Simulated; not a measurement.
**Lattice dynamics of SnCl2 (model cell, started as CdI2 type)**

How does SnCl2 (model cell, started as CdI2 type) vibrate, and is this structure a minimum?

Method: DFT PBEsol, scalar-relativistic, plane waves, PAW.

The structure was built from a prototype and need not be the compound's stable phase.

## 1. Starting point

The structure is trigonal, space group P-3m1 (No. 164). Conventional cell: a = 4.219 Å, b = 4.219 Å, c = 6.836 Å, α = 90.00°, β = 90.00°, γ = 120.00°. Sn has 6 Cl at 2.98 Å nearest. Nearest to Cl lie 3 Sn at 2.98 Å. Farther neighbours and most contacts between anions are not listed.

Coordinates:

```cif
data_structure
_symmetry_space_group_name_H-M 'P-3m1'
_symmetry_Int_Tables_number 164
_cell_length_a 4.2195
_cell_length_b 4.2195
_cell_length_c 6.8356
_cell_angle_alpha 90.000
_cell_angle_beta 90.000
_cell_angle_gamma 120.000
_cell_volume 105.40
loop_
_atom_site_label
_atom_site_type_symbol
_atom_site_symmetry_multiplicity
_atom_site_Wyckoff_symbol
_atom_site_fract_x
_atom_site_fract_y
_atom_site_fract_z
_atom_site_occupancy
Sn1 Sn 1 a 0.00000 0.00000 0.00000 1
Cl1 Cl 2 d 0.33333 0.66667 0.25000 1
```

## 2. Coarse relaxation

A rough relaxation comes first, because large forces or stress need no tight tolerances yet.

Contents of input.yaml:

```yaml
crystal:
  lattice:
    - [4.2195, 0.0, 0.0]
    - [-2.10975, 3.65419, 0.0]
    - [0.0, 0.0, 6.83559]
  atoms:
    - { symbol: Sn, position: [0.0, 0.0, 0.0] }
    - { symbol: Cl, position: [0.333333, 0.666667, 0.25] }
    - { symbol: Cl, position: [0.666667, 0.333333, 0.75] }
kpoints:
  mp_grid: { grid: [6, 6, 4] }
hamiltonian:
  xc: pbesol
scf:
  occupations: { method: gaussian, width: 0.1 }
output:
  forces: true
  stress: true
  eigenvalues: true
relax:
  adjacent_minimum: "off"
  f_tol: 0.05
  max_steps: 80
  cell: { stress_tol: 0.5 }
```

Command:

```bash
$ dft run input.yaml --threads 4 --pin off --max-ram 7168MiB --backend cpu --events-out ev --progress --plain --runs-dir out
```

Numbers of over 12 decimals in the logs are rounded to 6 here.

Log:

```text
[...]
F+E_penalty+E_count = -8074.19631599 eV   max|allowed force component| = 1.248e-2 eV/Å   (the final SCF, on the basis selected at the relaxed cell)
  cell:  # Å, volume = 102.6175 Å³
    - [4.194103, 0, 6.422295808832227e-18]
    - [-2.097051, 3.632199, -3.2111479044161137e-18]
    - [1.040412517694089e-17, 0.0, 6.736162]
  atoms:
    - { symbol: Sn, position: [0, 0, 0] }
    - { symbol: Cl, position: [0.333333, 0.666667, 0.221501] }
    - { symbol: Cl, position: [0.666667, 0.333333, 0.778499] }
[key lines of the parts left out:]
SCF converged after 3 iterations
Free energy (F): -8074.196316 eV
Fermi energy:    3.226226 eV
P = ⅓ Tr σ = 0.0511 GPa (0.511 kbar)
```

Wall time 2.9 s (4 threads of Arm Neoverse V1, shared host); peak memory 0.41 GiB; 9.9 s of CPU time.

Step by step:

```csv
step,energy less that of the first step (eV),largest force component (eV/Å),pressure (GPa),volume (Å³)
1,0.0000,0.8101,-3.50,105.40
2,-0.1930,0.0124,0.05,102.62
3*,-0.1927,0.0125,0.05,102.62
```

Relaxation steps marked * repeat the geometry before them on a plane-wave basis chosen anew for their cell, so energy and pressure can jump there.

Forces are held to the 12 operations that the run works with; a distortion that breaks them can't arise in this run.

```csv
"conventional cell, symmetrised",before,after,change
a (Å),4.219,4.194,-0.6 %
b (Å),4.219,4.194,-0.6 %
c (Å),6.836,6.736,-1.5 %
volume (Å³/atom),35.13,34.21,-2.6 %
```

The atoms that moved most (Å, as changes of fractional coordinates times the final cell):

```csv
atom,dx,dy,dz,length
Cl3,0.000,0.000,0.192,0.192
Cl2,0.000,0.000,-0.192,0.192
```

Final coordinates:

```cif
data_structure
_symmetry_space_group_name_H-M 'P 1'
_symmetry_Int_Tables_number 1
_cell_length_a 4.1941
_cell_length_b 4.1941
_cell_length_c 6.7362
_cell_angle_alpha 90.000
_cell_angle_beta 90.000
_cell_angle_gamma 120.000
_cell_volume 102.62
loop_
_atom_site_label
_atom_site_type_symbol
_atom_site_fract_x
_atom_site_fract_y
_atom_site_fract_z
_atom_site_occupancy
Sn1 Sn 0.00000 0.00000 0.00000 1
Cl2 Cl 0.33333 0.66667 0.22150 1
Cl3 Cl 0.66667 0.33333 0.77850 1
```

This step gave:

| Property | Result |
| --- | --- |
| pressure | 0.05114 GPa |
| gap on the k-mesh | 2.126 eV |
| volume per atom | 34.21 Å³ |
| direct gap on mesh | 2.774 eV |

In this step the volume went from 35.13 to 34.21 Å³/atom.

## 3. Relaxation

The cell and atoms are relaxed, since residual forces and stress would shift the frequencies.

Contents of input.yaml:

```yaml
crystal:
  lattice:
    - [4.1941026228, 0.0, 0.0]
    - [-2.0970513114, 3.6321994175, 0.0]
    - [0.0, 0.0, 6.7361618116]
  atoms:
    - { symbol: Sn, position: [0.0, 0.0, 0.0] }
    - { symbol: Cl, position: [0.3333333333, 0.6666666667, 0.2215012142] }
    - { symbol: Cl, position: [0.6666666667, 0.3333333333, 0.7784987858] }
kpoints:
  mp_grid: { grid: [9, 9, 4] }
hamiltonian:
  xc: pbesol
scf:
  occupations: { method: gaussian, width: 0.02 }
output:
  forces: true
  stress: true
  eigenvalues: true
  write_density: true
  write_potential: true
  elf: true
  volumetric_format: npy
relax:
  adjacent_minimum: "off"
  f_tol: 0.005
  max_steps: 80
  cell: { stress_tol: 0.05 }
```

Log:

```text
[...]
Crystal: 3 atoms, lattice volume = 102.617 Å³
Basis set: ecut = 420 eV, 1985 PW (Γ), exchange–correlation on 60×60×96 points (8 copies of the dense FFT grid, shifted against one another)
Bands: 18, of which v1, the nominal top of the filled ones, is band 14 counted from 1 (13 counted from 0)
Symmetry: 12 space group operations
[...]
k-points: 43 of 324
[...]
SCF iter   1: F=—  HF=-8074.202689 eV  |F-HF|=—  |Δ(HF+E_count)|=         —  Δρ=3.40e-3  dr2=1.97e-2  ethr=1.77e-3  ⟨swp⟩=7.1  Hψ=4495  notcnv=0
[...]
SCF iter   6: F=-8074.196388 eV  HF=-8074.196388 eV  |F-HF|=7.98e-8  |Δ(HF+E_count)|=   2.05e-6  Δρ=2.75e-6  dr2=1.57e-8  ethr=3.57e-10  ⟨swp⟩=11.8  Hψ=6247  notcnv=0
SCF 1 converged in 6 iterations: F = -8074.196388 eV  dr2 = 1.57e-8
[...]
relax step   1: F+E_penalty+E_count = -8074.19638833 eV  Δ(F+E_penalty+E_count) = +0.000e0 eV  max|allowed force component| = 1.251e-2 eV/Å  Δτ_max = 0.0000 Å  P = +0.051 GPa  Ω = 102.617 Å³  (6 SCF iters, dr2 threshold 1.00e-7 eV, accepted)
Crystal: 3 atoms, lattice volume = 102.517 Å³
[...]
SCF iter   4: F=-8074.196574 eV  HF=-8074.196574 eV  |F-HF|=1.63e-8  |Δ(HF+E_count)|=   1.87e-7  Δρ=2.27e-6  dr2=1.01e-8  ethr=6.97e-11  ⟨swp⟩=10.0  Hψ=5946  notcnv=0
SCF 2 converged in 4 iterations: F = -8074.196574 eV  dr2 = 1.01e-8
relax step   2: F+E_penalty+E_count = -8074.19657401 eV  Δ(F+E_penalty+E_count) = -1.857e-4 eV  max|allowed force component| = 5.522e-3 eV/Å  Δτ_max = 0.0063 Å  P = -0.045 GPa  Ω = 102.517 Å³  energy of the carried Pulay correction = +8.387e-6 eV  (4 SCF iters, dr2 threshold 1.95e-8 eV, accepted)
Crystal: 3 atoms, lattice volume = 102.167 Å³
Basis set: ecut = 420 eV, 1961 PW (Γ), exchange–correlation on 60×60×96 points (8 copies of the dense FFT grid, shifted against one another)
[...]
SCF iter   5: F=-8074.196844 eV  HF=-8074.196844 eV  |F-HF|=2.12e-8  |Δ(HF+E_count)|=   9.18e-8  Δρ=2.11e-6  dr2=6.79e-9  ethr=1.06e-10  ⟨swp⟩=9.1  Hψ=5161  notcnv=0
SCF 3 converged in 5 iterations: F = -8074.196844 eV  dr2 = 6.79e-9
relax step   3: F+E_penalty+E_count = -8074.19684386 eV  Δ(F+E_penalty+E_count) = -2.698e-4 eV  max|allowed force component| = 1.156e-2 eV/Å  Δτ_max = 0.0069 Å  P = -0.091 GPa  Ω = 102.167 Å³  energy of the carried Pulay correction = +3.761e-5 eV  (5 SCF iters, dr2 threshold 2.98e-8 eV, accepted)
[...]
relax step   4: F+E_penalty+E_count = -8074.19867632 eV  Δ(F+E_penalty+E_count) = -1.832e-3 eV  max|allowed force component| = 2.444e-2 eV/Å  Δτ_max = 0.0581 Å  P = -0.245 GPa  Ω = 98.630 Å³  energy of the carried Pulay correction = +3.385e-4 eV  (6 SCF iters, dr2 threshold 4.74e-8 eV, accepted)
[...]
relax step   5: F+E_penalty+E_count = -8074.19941200 eV  Δ(F+E_penalty+E_count) = -7.357e-4 eV  max|allowed force component| = 1.436e-2 eV/Å  Δτ_max = 0.0724 Å  P = -0.163 GPa  Ω = 93.948 Å³  energy of the carried Pulay correction = +7.537e-4 eV  (6 SCF iters, dr2 threshold 1.90e-7 eV, accepted)
[...]
relax step   6: F+E_penalty+E_count = -8074.19989969 eV  Δ(F+E_penalty+E_count) = -4.877e-4 eV  max|allowed force component| = 1.506e-2 eV/Å  Δτ_max = 0.0351 Å  P = -0.148 GPa  Ω = 96.105 Å³  energy of the carried Pulay correction = +5.600e-4 eV  (6 SCF iters, dr2 threshold 1.42e-7 eV, accepted)
[...]
relax step   7: F+E_penalty+E_count = -8074.20016749 eV  Δ(F+E_penalty+E_count) = -2.678e-4 eV  max|allowed force component| = 8.545e-3 eV/Å  Δτ_max = 0.0080 Å  P = -0.074 GPa  Ω = 95.484 Å³  energy of the carried Pulay correction = +6.153e-4 eV  (5 SCF iters, dr2 threshold 7.44e-8 eV, accepted)
[...]
relax step   8: F+E_penalty+E_count = -8074.20027914 eV  Δ(F+E_penalty+E_count) = -1.117e-4 eV  max|allowed force component| = 1.473e-3 eV/Å  Δτ_max = 0.0064 Å  P = +0.007 GPa  Ω = 94.912 Å³  energy of the carried Pulay correction = +6.666e-4 eV  (5 SCF iters, dr2 threshold 1.75e-8 eV, accepted)
Basis set: ecut = 420 eV, 1851 PW (Γ), exchange–correlation on 60×60×90 points (8 copies of the dense FFT grid, shifted against one another)
[...]
SCF iter   6: F=-8074.199853 eV  HF=-8074.199853 eV  |F-HF|=2.09e-11  |Δ(HF+E_count)|=  2.49e-10  Δρ=5.33e-8  dr2=6.31e-12  ethr=1.00e-12  ⟨swp⟩=6.3  Hψ=3427  notcnv=0
SCF 9 converged in 6 iterations: F = -8074.199853 eV  dr2 = 6.31e-12
relax step   9: F+E_penalty+E_count = -8074.19985296 eV  Δ(F+E_penalty+E_count) = +4.262e-4 eV  max|allowed force component| = 1.661e-3 eV/Å  Δτ_max = 0.0000 Å  P = +0.004 GPa  Ω = 94.912 Å³  stress off target by 5.56e-3 GPa  SCF on the basis re-selected at this cell (its energy is not comparable with the rows above)  (6 SCF iters)
[...]
SCF converged after 6 iterations
Free energy (F): -8074.199853 eV
[...]
Internal energy: -8074.199853 eV  (E = F + TS)
E sigma→0 (E₀):  -8074.199853 eV
Fermi energy:    3.936909 eV
[...]
--- Forces (eV/Å), atoms counted from 1 ---
  atom   1  Sn    -0.00000000     0.00000000     0.00000000
  atom   2  Cl     0.00000000    -0.00000000     0.00166105
  atom   3  Cl    -0.00000000     0.00000000    -0.00166105
  max |Σ_I F_I| component: 1.85e-17 eV/Å
--- Stress (GPa, compression-positive) ---
        0.005561      -0.000000      -0.000000
        0.000000       0.005561       0.000000
       -0.000000       0.000000       0.000705
  P = ⅓ Tr σ = 0.0039 GPa (0.039 kbar)
--- Band table (eV; the first three rows and the last of 43) ---
  k-point 0: bands = [... 10 lower, 0.6432, 0.6432, 1.2226, 1.6692, 5.1358, 6.8751, 6.8751, 10.0412]
  k-point 1: bands = [... 10 lower, 0.6840, 0.6840, 0.8082, 2.0915, 5.0497, 6.8265, 6.8265, 10.3762]
  k-point 2: bands = [... 10 lower, 0.5607, 0.7095, 0.7095, 2.3507, 4.9562, 6.7793, 6.7793, 11.1341]
  k-point 42: bands = [... 10 lower, -0.4288, 1.0070, 1.0070, 2.9174, 7.0164, 7.0164, 7.4184, 11.2071]
--- Relaxed structure (8 steps of the walk, 8 accepted, 1 SCFs on fresh bases) ---
[...]
cell:  # Å, volume = 94.9124 Å³
    - [4.204670, 0, -3.5951669684209185e-17]
    - [-2.102335, 3.641351, 1.7975834842104602e-17]
    - [-5.774209316456996e-17, 0, 6.199095]
  atoms:
    - { symbol: Sn, position: [0, 0, 0] }
    - { symbol: Cl, position: [0.333333, 0.666667, 0.239776] }
    - { symbol: Cl, position: [0.666667, 0.333333, 0.760224] }
```

It took 13 s on 4 threads; peak memory 0.44 GiB; 50 s of CPU time.

The steps of the relaxation:

```csv
step,energy less that of the first step (eV),largest force component (eV/Å),pressure (GPa),volume (Å³)
1,0.0000,0.0125,0.05,102.62
2,-0.0002,0.0055,-0.05,102.52
3,-0.0005,0.0116,-0.09,102.17
4,-0.0023,0.0244,-0.24,98.63
5,-0.0030,0.0144,-0.16,93.95
6,-0.0035,0.0151,-0.15,96.10
7,-0.0038,0.0085,-0.07,95.48
8,-0.0039,0.0015,0.01,94.91
9*,-0.0035,0.0017,0.00,94.91
```

Relaxation steps marked * repeat the geometry before them on a plane-wave basis chosen anew for their cell, so energy and pressure can jump there.

The run keeps the 12 symmetry operations that it works with, so distortions that break them were not tested.

```csv
"conventional cell, symmetrised",before,after,change
a (Å),4.194,4.205,+0.3 %
b (Å),4.194,4.205,+0.3 %
c (Å),6.736,6.199,-8.0 %
volume (Å³/atom),34.21,31.64,-7.5 %
```

The atoms that moved most (Å, as changes of fractional coordinates times the final cell):

```csv
atom,dx,dy,dz,length
Cl3,0.000,0.000,-0.113,0.113
Cl2,0.000,0.000,0.113,0.113
```

Final coordinates:

```xyz
3
Lattice="4.2047 0.0000 0.0000 -2.1023 3.6414 0.0000 0.0000 0.0000 6.1991" Properties=species:S:1:pos:R:3 pbc="T T T"
Sn    0.0000    0.0000    0.0000
Cl    0.0000    2.4276    1.4864
Cl    2.1023    1.2138    4.7127
```

Numbers from this step:

- pressure: 0.003942 GPa
- gap on the k-mesh: 2.039 eV
- volume per atom: 31.64 Å³
- direct gap on mesh: 2.606 eV

Valence density in the ac plane at fractional y = 0.000, with atoms of Sn within 0.2 Å of it. It is the smooth field of the valence electrons, not physical close to the nuclei.

Ten steps, logarithmic in the rise over the least value, from '_' (0 e/Å³) to '@' (14 e/Å³), each cell a mean:
```
@@%%++--....______..::==**%%
##**==::..............--++**
==--::................::----
::........................::
________......::......______
__________..........________
____________......__________
____________________________
____________________________
____________________________
____________________________
____________________________
____________....____________
__________..........________
________............________
............................
----::..................::--
**++--::..............::==++
%%##++--....______..::--**%%
@@%%**--....______..::==##@@
```
Columns run along a (4.2 Å), rows up along c (6.2 Å). Atoms in or near the plane, at fractional coordinates: Sn at (0.00, 0.00).

Electrostatic potential energy in the ac plane at fractional y = 0.000, with atoms of Sn within 0.2 Å of it. With pseudopotentials it is smooth inside the atoms' cores, unlike the true potential.

Values in eV, 20 rows by 14 columns, each cell a mean:
```
 15  11 -10 -10   0   5   7   7   6   4  -3 -14  -2  14
  1  -6 -14  -6   2   6   7   7   6   5   0 -10 -12  -3
-14 -12  -6   1   5   6   7   7   7   6   3  -1  -9 -13
 -3  -1   2   4   6   6   6   6   6   6   5   4   1  -2
  4   4   6   6   7   7   6   6   6   7   7   6   5   4
  7   7   7   8   8   7   7   7   7   8   8   8   7   7
  8   8   8   8   8   8   8   8   8   8   8   8   8   8
  9   9   9   9   9   9   9   9   9   9   9   9   9   9
  9   9   9   9   9   9   9   9   9   9   9   9   9   9
  9   9   9   9   9   9   9   9   9   9   9   9   9   9
  9   9   9   9   9   9   9   9   9   9   9   9   9   9
  9   9   9   9   9   9   9   9   9   9   9   9   9   9
  8   8   8   9   9   8   8   8   8   9   9   9   8   8
  7   7   8   8   8   8   7   7   7   8   8   8   7   7
  5   5   6   7   7   7   6   6   7   7   7   7   6   5
  1   2   4   5   6   7   6   6   6   7   6   5   3   1
-11  -9  -3   2   5   6   7   7   7   6   4   1  -5 -10
 -9 -13 -12  -3   3   6   7   7   7   5   2  -6 -14 -11
 14   7 -12  -9   1   5   7   7   6   4  -2 -13  -6  11
 15  14  -7 -12   0   5   7   7   6   3  -4 -14   3  15
```
Columns run along a (4.2 Å; values clipped at the 3rd and 97th percentile), rows up along c (6.2 Å). Atoms in or near the plane, at fractional coordinates: Sn at (0.00, 0.00).

ELF in the ac plane at fractional y = 0.000, with atoms of Sn within 0.2 Å of it. It is the smooth field of the valence electrons, not physical close to the nuclei.

Ten even steps from '0' (0.00) to '9' (0.72), each cell a mean:
```
00343111123420
23442223223442
55432366532345
44323689742234
32114799963122
10014799963100
00014688853000
00002355431000
00000011100000
00000000000000
00000000000000
00001233321000
00013677752000
00014799863100
21114799963112
43223699852234
54432467632345
34432234323444
01443111123430
00343100024410
```
Columns run along a (4.2 Å), rows up along c (6.2 Å). Atoms in or near the plane, at fractional coordinates: Sn at (0.00, 0.00).

In this step the volume went from 34.21 to 31.64 Å³/atom.

## 4. Relaxing to small forces for the phonons

Phonons need a cell at rest on their own settings, so the relaxation is repeated with tight tolerances on forces and stress, using the mesh and the filling of the phonon run that follows.

Contents of input.yaml:

```yaml
crystal:
  lattice:
    - [4.2046702644, 0.0, 0.0]
    - [-2.1023351322, 3.6413512635, 0.0]
    - [0.0, 0.0, 6.1990945497]
  atoms:
    - { symbol: Sn, position: [0.0, 0.0, 0.0] }
    - { symbol: Cl, position: [0.3333333333, 0.6666666667, 0.2397762079] }
    - { symbol: Cl, position: [0.6666666667, 0.3333333333, 0.7602237921] }
kpoints:
  mp_grid: { grid: [9, 9, 4] }
hamiltonian:
  xc: pbesol
scf:
  occupations: { method: fixed }
output:
  forces: true
  stress: true
  eigenvalues: true
relax:
  adjacent_minimum: "off"
  f_tol: 0.001
  max_steps: 60
  cell: { stress_tol: 0.01 }
```

Log:

```text
[...]
Crystal: 3 atoms, lattice volume = 94.912 Å³
Basis set: ecut = 420 eV, 1851 PW (Γ), exchange–correlation on 60×60×90 points (8 copies of the dense FFT grid, shifted against one another)
Bands: 18, of which v1, the nominal top of the filled ones, is band 14 counted from 1 (13 counted from 0)
Symmetry: 12 space group operations
[...]
k-points: 43 of 324
[...]
--- Relaxed structure (4 steps of the walk, 4 accepted, 2 SCFs on fresh bases) ---
[...]
cell:  # Å, volume = 94.7121 Å³
    - [4.204472, 0, -6.420563631288269e-19]
    - [-2.102236, 3.641180, 3.210281815643725e-19]
    - [-9.466064758931067e-19, 0, 6.186597]
  atoms:
    - { symbol: Sn, position: [0, 0, 0] }
    - { symbol: Cl, position: [0.333333, 0.666667, 0.240313] }
    - { symbol: Cl, position: [0.666667, 0.333333, 0.759687] }
[key lines of the parts left out:]
SCF converged after 4 iterations
Free energy (F): -8074.199858 eV
Fermi energy:    2.938800 eV
P = ⅓ Tr σ = 0.0038 GPa (0.038 kbar)
```

Elapsed: 7.8 s, on 4 threads; peak memory 0.42 GiB.

The steps of the relaxation:

```csv
step,energy less that of the first step (eV),largest force component (eV/Å),pressure (GPa),volume (Å³)
1,0.0000,0.0017,0.00,94.91
2,0.0000,0.0008,-0.01,94.89
3*,0.0000,0.0008,-0.01,94.89
4,0.0000,0.0005,0.00,94.87
5,0.0000,0.0004,0.00,94.71
6*,0.0000,0.0004,0.00,94.71
```

Relaxation steps marked * repeat the geometry before them on a plane-wave basis chosen anew for their cell, so energy and pressure can jump there.

Forces are held to the 12 operations that the run works with; a distortion that breaks them can't arise in this run.

```csv
"conventional cell, symmetrised",before,after,change
a (Å),4.205,4.204,-0.0 %
b (Å),4.205,4.204,-0.0 %
c (Å),6.199,6.187,-0.2 %
volume (Å³/atom),31.64,31.57,-0.2 %
```

The relaxed structure:

```xyz
3
Lattice="4.2045 0.0000 0.0000 -2.1022 3.6412 0.0000 0.0000 0.0000 6.1866" Properties=species:S:1:pos:R:3 pbc="T T T"
Sn    0.0000    0.0000    0.0000
Cl    0.0000    2.4275    1.4867
Cl    2.1022    1.2137    4.6999
```

Numbers from this step:

```
pressure           : 0.003833 GPa
gap on the k-mesh  : 2.037 eV
volume per atom    : 31.57 Å³
direct gap on mesh : 2.600 eV
```

The largest force component left is 0.41 meV/Å and the pressure is 0.004 GPa, within the tolerances set. The cell now holds 31.57 Å³/atom.

[end of part 1 of 3]

[Logs are printed without paths, hosts, clocks, repeated set-up lines and the standing remarks that a program may print on its own settings, such as how far it seeks lower states.]

[Hosts, paths, dates, database ids (printed as entryN), source tags and the programs' standing remarks are cut or masked in the printed files.]
